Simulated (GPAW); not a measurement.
Computed results, one entry a study.

### Work function of 1T-VSSe monolayer at several levels

The cell holds 3 atoms: 1 Se, 1 V and 1 S. Cell: a = 3.284 Å, b = 3.284 Å, c = 17.036 Å, α = 90.0°, β = 90.0°, γ = 120.0°. Vacuum lies along c.

* method: GPAW, PAW setups; slab in vacuum (and 2 further levels or steps)
* program: GPAW 26.7.0
* settings of one run: mode pw, cutoff 400 eV, PBE, k mesh (12, 12), fermi-dirac smearing, smearing width 0.05 eV, nbands 160, dipole on, probe 4.8 Å, vac 7 Å, collinear spin, starting moments 0 1 0 μB
* cost: 10 runs, 51 min in all on 1 thread of Intel Xeon Platinum 8259CL at 2.50GHz (Skylake/Cascade Lake), shared host (the runs of this entry)
* notes: The relaxation of atoms and cell ran in a fully periodic cell without the dipole layer, so the atoms of this polar layer felt a small spurious field. One magnetic start was tried; another order may lie lower. The layer’s cell and atoms come from the relaxation; spin-orbit coupling and temperature are left out.
* work function, upper and lower face: 5.464 and 4.974 eV
* dipole along the normal: -0.0252 e Å

With plane waves and PBE the work function is 5.46 eV on the upper face and 4.97 eV on the lower. The two faces differ by 0.49 eV, the step that the slab's dipole makes (e p/(ε0 A) gives 0.49 eV), so the dipole layer is needed.

[Hosts, paths, dates, database ids (printed as entryN), source tags and the programs' standing remarks are cut or masked in the printed files.]
